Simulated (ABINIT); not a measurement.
# SiTe2 (Fm-3m): phonons by linear response, part 3 of 3

How does SiTe2 (Fm-3m) vibrate, and is this structure a minimum?

ABINIT 10.8.3; DFT LDA, scalar-relativistic, plane waves, HGH norm-conserving pseudopotentials.

So far. Step 5 (Relaxing the cell and atoms): The volume changes by +0.1 % in this run and stands +32.2 % from the first cell. Step 7 (Zone-centre response): The acoustic modes at Γ come out as far as 0.4 cm⁻¹ from zero, where they should vanish, a small numerical error. The relaxed cell has a = 6.814 Å (conventional setting).

The structure was built from a prototype and need not be the compound's stable phase.

## (9) Interpolated phonon bands

anaddb transforms the dynamical matrices to force constants and back along the path; points of the mesh come back as solved, but for the sum rule and, in polar crystals, the LO-TO term at Γ; the rest is interpolation.

The input, anaddb.abi:

```
ddb_filepath "all_DDB"
output_file "anaddb.abo"
outdata_prefix "anaddb"
ifcflag 1
ngqpt 2 2 2
nqshft 1
q1shft 0.0 0.0 0.0
asr 1
chneut 0
dipdip 0
dipquad 0
quadquad 0
enunit 0
eivec 0
nph1l 62
qph1l 
    0.0 0.0 0.0 1.0
    0.05 0.0 0.05 1.0
    0.1 0.0 0.1 1.0
    0.15 0.0 0.15 1.0
    0.2 0.0 0.2 1.0
    0.25 0.0 0.25 1.0
    0.3 0.0 0.3 1.0
    0.35 0.0 0.35 1.0
    0.4 0.0 0.4 1.0
    0.45 0.0 0.45 1.0
    0.5 0.0 0.5 1.0
    0.5125 0.025 0.5125 1.0
    0.525 0.05 0.525 1.0
    0.5375 0.075 0.5375 1.0
    0.55 0.1 0.55 1.0
    0.5625 0.125 0.5625 1.0
    0.575 0.15 0.575 1.0
    0.5875 0.175 0.5875 1.0
    0.6 0.2 0.6 1.0
    0.6125 0.225 0.6125 1.0
    0.625 0.25 0.625 1.0
    0.375 0.375 0.75 1.0
    0.3375 0.3375 0.675 1.0
    0.3 0.3 0.6 1.0
    0.2625 0.2625 0.525 1.0
    0.225 0.225 0.45 1.0
    0.1875 0.1875 0.375 1.0
    0.15 0.15 0.3 1.0
    0.1125 0.1125 0.225 1.0
    0.075 0.075 0.15 1.0
    0.0375 0.0375 0.075 1.0
    0.0 0.0 0.0 1.0
    0.05 0.05 0.05 1.0
    0.1 0.1 0.1 1.0
    0.15 0.15 0.15 1.0
    0.2 0.2 0.2 1.0
    0.25 0.25 0.25 1.0
    0.3 0.3 0.3 1.0
    0.35 0.35 0.35 1.0
    0.4 0.4 0.4 1.0
    0.45 0.45 0.45 1.0
    0.5 0.5 0.5 1.0
    0.5 0.475 0.525 1.0
    0.5 0.45 0.55 1.0
    0.5 0.425 0.575 1.0
    0.5 0.4 0.6 1.0
    0.5 0.375 0.625 1.0
    0.5 0.35 0.65 1.0
    0.5 0.325 0.675 1.0
    0.5 0.3 0.7 1.0
    0.5 0.275 0.725 1.0
    0.5 0.25 0.75 1.0
    0.5 0.225 0.725 1.0
    0.5 0.2 0.7 1.0
    0.5 0.175 0.675 1.0
    0.5 0.15 0.65 1.0
    0.5 0.125 0.625 1.0
    0.5 0.1 0.6 1.0
    0.5 0.075 0.575 1.0
    0.5 0.05 0.55 1.0
    0.5 0.025 0.525 1.0
    0.5 0.0 0.5 1.0
```

The input, mrgddb.in:

```
all_DDB
merged
3
dfpt_gammao_DDB
dfpt_qo_DS1_DDB
dfpt_qo_DS2_DDB
```

The run is started by

```console
$ mrgddb < mrgddb.in > mrgddb.log
$ OMP_NUM_THREADS=1 anaddb anaddb.abi > anaddb.log
```

anaddb.abo, the main output file:

```text
[banners, grids, parts of the stress and lines that vanish by symmetry left out]
-outvars_anaddb: echo values of input variables ----------------------

 Flags :
[...]
Phonon wavevector (reduced coordinates) :  0.00000  0.00000  0.00000
 Phonon energies in Hartree :
[...]
Phonon frequencies in cm-1    :
-  0.000000E+00  0.000000E+00  0.000000E+00  1.010039E+02  1.010039E+02
-  1.010039E+02  1.047176E+02  1.047176E+02  1.047176E+02
[...]
Phonon wavevector (reduced coordinates) :  0.05000  0.00000  0.05000
 Phonon energies in Hartree :
[...]
Phonon frequencies in cm-1    :
- -3.921874E+00 -3.921874E+00  1.438250E+01  9.764499E+01  9.764499E+01
-  9.876235E+01  1.053004E+02  1.069551E+02  1.069551E+02
[...]
Phonon wavevector (reduced coordinates) :  0.10000  0.00000  0.10000
 Phonon energies in Hartree :
[...]
Phonon frequencies in cm-1    :
- -7.086201E+00 -7.086201E+00  2.854199E+01  9.190771E+01  9.190771E+01
-  9.202066E+01  1.068964E+02  1.093590E+02  1.093590E+02
[...]
Phonon wavevector (reduced coordinates) :  0.15000  0.00000  0.15000
 Phonon energies in Hartree :
[...]
Phonon frequencies in cm-1    :
- -8.664478E+00 -8.664478E+00  4.225389E+01  8.064732E+01  8.499567E+01
-  8.499567E+01  1.091013E+02  1.108205E+02  1.108205E+02
[...]
Phonon wavevector (reduced coordinates) :  0.20000  0.00000  0.20000
 Phonon energies in Hartree :
[...]
Phonon frequencies in cm-1    :
- -7.443942E+00 -7.443942E+00  5.527360E+01  6.401512E+01  7.702899E+01
-  7.702899E+01  1.113876E+02  1.113876E+02  1.113985E+02
  Phonon wavevector (reduced coordinates) :  0.25000  0.00000  0.25000
 Phonon energies in Hartree :
[...]
Phonon frequencies in cm-1    :
-  5.401252E+00  5.401252E+00  3.898794E+01  6.730991E+01  6.805118E+01
-  6.805118E+01  1.112821E+02  1.112821E+02  1.133223E+02
  Phonon wavevector (reduced coordinates) :  0.30000  0.00000  0.30000
 Phonon energies in Hartree :
[...]
Phonon frequencies in cm-1    :
- -3.104785E+01  1.273168E+01  1.273168E+01  5.822104E+01  5.822104E+01
-  7.801445E+01  1.108155E+02  1.108155E+02  1.145847E+02
  Phonon wavevector (reduced coordinates) :  0.35000  0.00000  0.35000
 Phonon energies in Hartree :
[...]
Phonon frequencies in cm-1    :
- -5.589566E+01  1.603700E+01  1.603700E+01  4.840459E+01  4.840459E+01
-  8.700043E+01  1.102885E+02  1.102885E+02  1.151280E+02
  Phonon wavevector (reduced coordinates) :  0.40000  0.00000  0.40000
 Phonon energies in Hartree :
[...]
Phonon frequencies in cm-1    :
- -6.916962E+01  1.155167E+01  1.155167E+01  4.151834E+01  4.151834E+01
-  9.387735E+01  1.098904E+02  1.098904E+02  1.151046E+02
  Phonon wavevector (reduced coordinates) :  0.45000  0.00000  0.45000
 Phonon energies in Hartree :
[...]
Phonon frequencies in cm-1    :
- -7.632128E+01 -1.356172E+01 -1.356172E+01  3.954356E+01  3.954356E+01
-  9.826507E+01  1.096723E+02  1.096723E+02  1.148206E+02
  Phonon wavevector (reduced coordinates) :  0.50000  0.00000  0.50000
 Phonon energies in Hartree :
[...]
Phonon frequencies in cm-1    :
- -7.860584E+01 -1.842227E+01 -1.842227E+01  3.942013E+01  3.942013E+01
-  9.979205E+01  1.096067E+02  1.096067E+02  1.146568E+02
  Phonon wavevector (reduced coordinates) :  0.51250  0.02500  0.51250
 Phonon energies in Hartree :
[...]
Phonon frequencies in cm-1    :
- -7.849309E+01 -1.796859E+01 -1.794524E+01  3.914157E+01  3.940039E+01
-  9.969242E+01  1.095807E+02  1.096217E+02  1.146067E+02
  Phonon wavevector (reduced coordinates) :  0.52500  0.05000  0.52500
 Phonon energies in Hartree :
[...]
Phonon frequencies in cm-1    :
- -7.815538E+01 -1.654495E+01 -1.644756E+01  3.830414E+01  3.934472E+01
-  9.939452E+01  1.095033E+02  1.096674E+02  1.144572E+02
  Phonon wavevector (reduced coordinates) :  0.53750  0.07500  0.53750
 Phonon energies in Hartree :
[...]
Phonon frequencies in cm-1    :
- -7.759437E+01 -1.389792E+01 -1.365398E+01  3.690179E+01  3.926374E+01
-  9.890127E+01  1.093757E+02  1.097463E+02  1.142102E+02
[...]
Phonon wavevector (reduced coordinates) :  0.50000  0.47500  0.52500
 Phonon energies in Hartree :
[...]
Phonon frequencies in cm-1    :
- -4.683420E+01 -1.176267E+01  1.021146E+01  5.308968E+01  7.438596E+01
-  7.471643E+01  1.040192E+02  1.042027E+02  1.163635E+02
  Phonon wavevector (reduced coordinates) :  0.50000  0.45000  0.55000
 Phonon energies in Hartree :
[...]
Phonon frequencies in cm-1    :
- -4.589816E+01 -2.455980E+01  1.413966E+01  5.845358E+01  7.138340E+01
-  7.284752E+01  1.042753E+02  1.049177E+02  1.159461E+02
  Phonon wavevector (reduced coordinates) :  0.50000  0.42500  0.57500
 Phonon energies in Hartree :
[...]
Phonon frequencies in cm-1    :
- -4.481484E+01 -3.348704E+01  1.920394E+01  6.373338E+01  6.654474E+01
-  7.071755E+01  1.046484E+02  1.058199E+02  1.153274E+02
  Phonon wavevector (reduced coordinates) :  0.50000  0.40000  0.60000
 Phonon energies in Hartree :
[...]
Phonon frequencies in cm-1    :
- -4.415367E+01 -4.011453E+01  2.476607E+01  6.008845E+01  6.408952E+01
-  7.265208E+01  1.050891E+02  1.066627E+02  1.146110E+02
  Phonon wavevector (reduced coordinates) :  0.50000  0.37500  0.62500
 Phonon energies in Hartree :
[...]
Phonon frequencies in cm-1    :
- -4.510206E+01 -4.434417E+01  3.017729E+01  5.236549E+01  6.057019E+01
-  7.763674E+01  1.055441E+02  1.072718E+02  1.139200E+02
  Phonon wavevector (reduced coordinates) :  0.50000  0.35000  0.65000
 Phonon energies in Hartree :
[...]
Phonon frequencies in cm-1    :
- -4.881914E+01 -4.545541E+01  3.414846E+01  4.444844E+01  5.654636E+01
-  8.248317E+01  1.059483E+02  1.075514E+02  1.133710E+02
[...]
Phonon wavevector (reduced coordinates) :  0.50000  0.02500  0.52500
 Phonon energies in Hartree :
[...]
Phonon frequencies in cm-1    :
- -7.837992E+01 -1.815437E+01 -1.678703E+01  3.865785E+01  3.958005E+01
-  9.959619E+01  1.094666E+02  1.097229E+02  1.145565E+02
  Phonon wavevector (reduced coordinates) :  0.50000  0.00000  0.50000
 Phonon energies in Hartree :
[...]
Phonon frequencies in cm-1    :
- -7.860584E+01 -1.842227E+01 -1.842227E+01  3.942013E+01  3.942013E+01
-  9.979205E+01  1.096067E+02  1.096067E+02  1.146568E+02
-
```

The job ended after 0.72 s (1 thread of AMD EPYC 7B13 (Zen 3), shared host).

This step gave:

- lowest frequency on the path: -78.61 cm⁻¹

Anaddb. The phonon branches at the labelled points (cm⁻¹):

| point | branch 1 | branch 2 | branch 3 | branch 4 | branch 5 | branch 6 | branch 7 | branch 8 | branch 9 |
| --- | --- | --- | --- | --- | --- | --- | --- | --- | --- |
| Γ | 0 | 0 | 0 | 101 | 101 | 101 | 105 | 105 | 105 |
| halfway | 5 | 5 | 39 | 67 | 68 | 68 | 111 | 111 | 113 |
| X | -79 | -18 | -18 | 39 | 39 | 100 | 110 | 110 | 115 |
| halfway | -76 | 7 | 8 | 32 | 39 | 97 | 109 | 110 | 113 |
| U | -68 | -7 | 32 | 32 | 40 | 91 | 107 | 110 | 112 |
| jump to K | -68 | -7 | 32 | 32 | 40 | 91 | 107 | 110 | 112 |
| halfway | -30 | 42 | 47 | 47 | 74 | 75 | 105 | 105 | 117 |
| Γ | 0 | 0 | 0 | 101 | 101 | 101 | 105 | 105 | 105 |
| halfway | 24 | 24 | 26 | 62 | 84 | 84 | 106 | 106 | 114 |
| L | -47 | 9 | 9 | 51 | 75 | 75 | 104 | 104 | 116 |
| halfway | -45 | -44 | 30 | 52 | 61 | 78 | 106 | 107 | 114 |
| W | -55 | -51 | 7 | 47 | 47 | 93 | 106 | 106 | 113 |
| halfway | -73 | -12 | 13 | 29 | 43 | 96 | 107 | 112 | 112 |
| X | -79 | -18 | -18 | 39 | 39 | 100 | 110 | 110 | 115 |

The phonon branches as a text plot (rows in cm⁻¹):

```
    113 |  **************************    ************************
    105 |****          *****************************************
     97 | *       *******           **  **                *******
     89 |  **    *       ***      ***    ***            **
     81 |   *** *           *    ***      * ***       **
     72 |                    ****          *   *******
     64 |    ***               * *          *       ***
     56 |    ** *            **              *    ** ****
     48 |        *          *****             ****     * *****
     40 |   *  *  **********    **                      *   * ***
     32 |  *           * **    * ***                  ***    *
     23 |               *           *     *****      *        *
     15 | *     ****     *          *    **  * **  **    *
      7 |      *       *             *  *        **       **
     -1 |**                          ***
     -9 |  ****           *         *             *         ** *
    -17 |           ***      **   **                         ****
    -26 |                  **    *            *    *
    -34 |       *               *              *    *       *
    -42 |                    ***                *  *****
    -50 |                   *                    **    *****
    -58 |        *         *                             ***
    -66 |         **     **                                 **
    -75 |           *****                                     ***
         Γ           X  U|K            Γ         L        W     X
```

The path dips to 79i cm⁻¹.

## (10) Density of states

Sums over the zone need many more wavevectors than were solved, so the interpolation is sampled on a dense mesh.

The input, anaddb.abi:

```
ddb_filepath "all_DDB"
output_file "anaddb.abo"
outdata_prefix "anaddb"
ifcflag 1
ngqpt 2 2 2
nqshft 1
q1shft 0.0 0.0 0.0
asr 1
chneut 0
dipdip 0
dipquad 0
quadquad 0
prtdos 2
ng2qpt 11 11 11
dosdeltae 4.5563e-06
ntemper 11
temperinc 100.0
tempermin 0.0
```

The run is started by

```console
$ OMP_NUM_THREADS=1 anaddb anaddb.abi > anaddb.log
```

anaddb.abo, the main output file:

```text
-outvars_anaddb: echo values of input variables ----------------------

 Flags :
     ifcflag         1
 Miscellaneous information :
         asr         1
      chneut         0
 Interatomic Force Constants Inputs :
      dipdip         0
     dipquad         0
    quadquad         0
      ifcana         0
      ifcout         0
 Description of grid 1 :
        brav         1
       ngqpt         2         2         2
      nqshft         1
      q1shft
                     0.00000000E+00  0.00000000E+00  0.00000000E+00
 Phonon DOS information :
   dosdeltae  4.55630000E-06
    dossmear  4.55633525E-06
 Description of grid 2 (Fourier interp. or BZ sampling):
      ng2qpt        11        11        11
      ngrids         4
      q2shft         0.00000000E+00  0.00000000E+00  0.00000000E+00

================================================================================

 read the DDB information and perform some checks

  ==== Info on the Cryst% object ====
 Real(R)+Recip(G) space primitive vectors, cartesian coordinates (Bohr,Bohr^-1):
 R(1)=  0.0000000  6.4379795  6.4379795  G(1)= -0.0776641  0.0776641  0.0776641
 R(2)=  6.4379795  0.0000000  6.4379795  G(2)=  0.0776641 -0.0776641  0.0776641
 R(3)=  6.4379795  6.4379795  0.0000000  G(3)=  0.0776641  0.0776641 -0.0776641
 Unit cell volume ucvol=  5.3367735E+02 bohr^3
 Angles (23,13,12)=  6.00000000E+01  6.00000000E+01  6.00000000E+01 degrees
 Time-reversal symmetry is present
 Reduced atomic positions [iatom, xred, symbol]:
    1)    0.0000000  0.0000000  0.0000000  Si
    2)    0.2500000  0.2500000  0.2500000  Te
    3)    0.7500000  0.7500000  0.7500000  Te

 DDB file with 3 blocks has been read.

================================================================================

 Calculation of the interatomic forces

       Homogeneous q point set in the B.Z.
 Grid q points  :        8
  1)   0.00000000E+00  0.00000000E+00  0.00000000E+00
  2)   5.00000000E-01  0.00000000E+00  0.00000000E+00
  3)   0.00000000E+00  5.00000000E-01  0.00000000E+00
  4)   5.00000000E-01  5.00000000E-01  0.00000000E+00
  5)   0.00000000E+00  0.00000000E+00  5.00000000E-01
  6)   5.00000000E-01  0.00000000E+00  5.00000000E-01
  7)   0.00000000E+00  5.00000000E-01  5.00000000E-01
  8)   5.00000000E-01  5.00000000E-01  5.00000000E-01

 The interatomic forces have been obtained

================================================================================

 Calculation of phonon density of states

 Average speed of sound partial sums:     0.4728027969E-03 (at units)
-                                   =           1.0343 [km/s]

 Debye frequency from partial sums:     0.2271977897E-03 (Ha)
-                                 =     0.1494889644E+01 (THz)
-Debye temperature from partial sums:     0.7174338769E+02 (K)

 Average speed of sound:     0.3573590038E-04 (at units)
-                      =           0.0782 [km/s]

 Debye frequency from DOS:     0.1717231292E-04 (Ha)
-                        =     0.1129883912E+00 (THz)
-Debye temperature from DOS:     0.5422587539E+01 (K)

-
```

Run time: 0.76 s. Hardware: 1 thread.

This step gave:

```
share of modes beyond 3i cm⁻¹ on the dense interpolated mesh : 0.1739
```

The phonon density of states has structure finer than the step of the table below, so its rows give means over 5 cm⁻¹, whole bins alone (the curve runs from -109 to 146 cm⁻¹). Peaks (cm⁻¹: height): 72.4: 0.107, 106.4: 0.553, 115.4: 0.315.

Tetrahedra. Phonon density of states against wavenumber; means over each step:

| wavenumber (cm⁻¹) | phonon density of states (1/cm⁻¹/cell) |
| --- | --- |
| -80 | 2.5e-5 |
| -75 | 0.00417 |
| -70 | 0.00941 |
| -65 | 0.0135 |
| -60 | 0.0187 |
| -55 | 0.0229 |
| -50 | 0.0226 |
| -45 | 0.0280 |
| -40 | 0.0269 |
| -35 | 0.0350 |
| -30 | 0.0321 |
| -25 | 0.0267 |
| -20 | 0.0204 |
| -15 | 0.0171 |
| -10 | 0.0182 |
| -5 | 0.0176 |
| 0 | 0.0174 |
| 5 | 0.0170 |
| 10 | 0.0206 |
| 15 | 0.0310 |
| 20 | 0.0442 |
| 25 | 0.0500 |
| 30 | 0.0509 |
| 35 | 0.0451 |
| 40 | 0.0494 |
| 45 | 0.0622 |
| 50 | 0.0580 |
| 55 | 0.0695 |
| 60 | 0.0673 |
| 65 | 0.0327 |
| 70 | 0.0448 |
| 75 | 0.0842 |
| 80 | 0.0507 |
| 85 | 0.0404 |
| 90 | 0.0352 |
| 95 | 0.0172 |
| 100 | 0.00136 |
| 105 | 0.261 |
| 110 | 0.156 |
| 115 | 0.170 |
| 120 | 0 |

## (11) Outcome

```
space group after relaxation                                       : Fm-3m
volume per atom                                                    : 26.4 Å³
highest optical zone-centre mode (no LO-TO term)                   : 104.7 cm⁻¹
lowest optical zone-centre mode                                    : 101 cm⁻¹
q mesh                                                             : 2×2×2
lowest mode on the q mesh (acoustic ones at the zone centre apart) : -78.6 cm⁻¹
imaginary modes on the q mesh                                      : yes
```

In words: SiTe2 (Fm-3m) is unstable: a mode solved on the 2×2×2 mesh is imaginary, 79i cm⁻¹; its spectrum reaches 117 cm⁻¹. At the LDA level the optical modes of SiTe2 (Fm-3m) at the zone centre run from 101 to 105 cm⁻¹. The most unstable solved mode lies at q = (0.5, 0.5, 0), on the zone boundary, so the distortion that it points to doubles the cell. These are harmonic frequencies at zero temperature: anharmonic shifts and linewidths and thermal expansion are left out. Spin-orbit coupling is left out, which can matter for the heavy elements here. In a metal the frequencies hang on the k mesh and the smearing, most of all near Kohn anomalies. The structure is a hypothetical one, built on a prototype.

[Host names and launcher messages were left out of these logs when they were recorded.]

[Logs are printed without paths, hosts, clocks, repeated set-up lines and the standing remarks that a program may print on its own settings, such as how far it seeks lower states.]

[Hosts, paths, dates, database ids (printed as entryN), source tags and the programs' standing remarks are cut or masked in the printed files.]
